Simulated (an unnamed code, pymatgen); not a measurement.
# Powder indexing, worked

The list is the powder pattern of one crystalline phase, taken with neutrons of λ = 1.494 Å (absorption by Ir left out). Its formula is LuCrGa4Ir. Its calculated density is 9.67 g/cm³.

Simulated with pymatgen: kinematic powder neutron diffraction, constant wavelength, bound coherent scattering lengths of natural elements, Lorentz factor 1/(sin² θ cos θ), nuclear scattering alone; isotropic B of 0.47 Å² (Ir), 0.53 Å² (Lu), 0.64 Å² (Ga) and 0.73 Å² (Cr). Listed are lines of intensity 2 or more between 0° and 60°.

```tsv
2θ (°)	I
13.018	5.3
20.171	17.0
24.081	5.9
28.678	2.5
31.610	4.2
33.293	12.8
39.237	100.0
39.762	4.8
41.004	53.9
43.201	2.1
46.106	6.9
48.116	3.1
49.756	12.2
53.805	10.5
53.927	8.2
58.164	4.6
58.441	9.3
59.381	27.2
```

Q: What are the crystal system, the lattice parameters and the possible space groups?

A cell with tetragonal axes accounts for every line: 1/d² = (h² + k²)/a² + l²/c². Least squares over the listed lines gives 1/a² = 0.054958 and 1/c² = 0.023027 Å⁻².

```
2θ (°)  1/d² obs  hkl  1/d² calc
13.018   0.02303  001    0.02303
20.171   0.05496  100    0.05496
24.081   0.07798  101    0.07799
28.678   0.10992  110    0.10992
31.610   0.13294  111    0.13294
33.293   0.14706  102    0.14707
39.237   0.20203  112    0.20203
39.762   0.20725  003    0.20724
41.004   0.21983  200    0.21983
43.201   0.24287  201    0.24286
46.106   0.27479  210    0.27479
48.116   0.29782  211    0.29782
49.756   0.31716  113    0.31716
53.805   0.36690  212    0.36690
53.927   0.36844  004    0.36844
58.164   0.42339  104    0.42339
58.441   0.42708  203    0.42708
59.381   0.43966  220    0.43967
```

Cell: a = 4.2656 Å, c = 6.5899 Å; volume 119.9 Å³.

In the true structure no condition holds for general hkl: the lattice is primitive. The space group sets no further condition on zones or rows. Absences alone leave P4, P-4, P4/m, P422, P4mm, P-42m, P-4m2 and P4/mmm; intensities must choose among them.

Z = ρV/(1.6605 M) = 9.67 × 119.9/(1.6605 × 698.07) = 1.00, so Z = 1.

The structure behind the pattern is LuCrGa₄Ir in P4/mmm (no. 123):

| site | atom | x | y | z |
| --- | --- | --- | --- | --- |
| 1b | Ir | 0 | 0 | 1/2 |
| 1a | Lu | 0 | 0 | 0 |
| 4i | Ga | 1/2 | 0 | 0.7084 |
| 1c | Cr | 1/2 | 1/2 | 0 |

The structure is made up (other elements in a known structure type) and was relaxed with DFT (PBEsol) in that symmetry; it need not be stable.

Measured cost of the runs behind these results (LuCrGa4Ir), all on 4 threads of Intel Xeon 6975P-C (Granite Rapids), shared host:

| program | run | level | atoms | k-mesh | cutoff | wall time |
| --- | --- | --- | --- | --- | --- | --- |
| pymatgen | neutron powder pattern | – | – | – | – | 0.98 s |
| unnamed code | cell relaxation | PBEsol, spin-polarised | 7 | 7×7×4 | 420 eV | 59 s |

[Logs are printed without paths, hosts, clocks, repeated set-up lines and the standing remarks that a program may print on its own settings, such as how far it seeks lower states.]

[A formula made up here can match a known compound.]
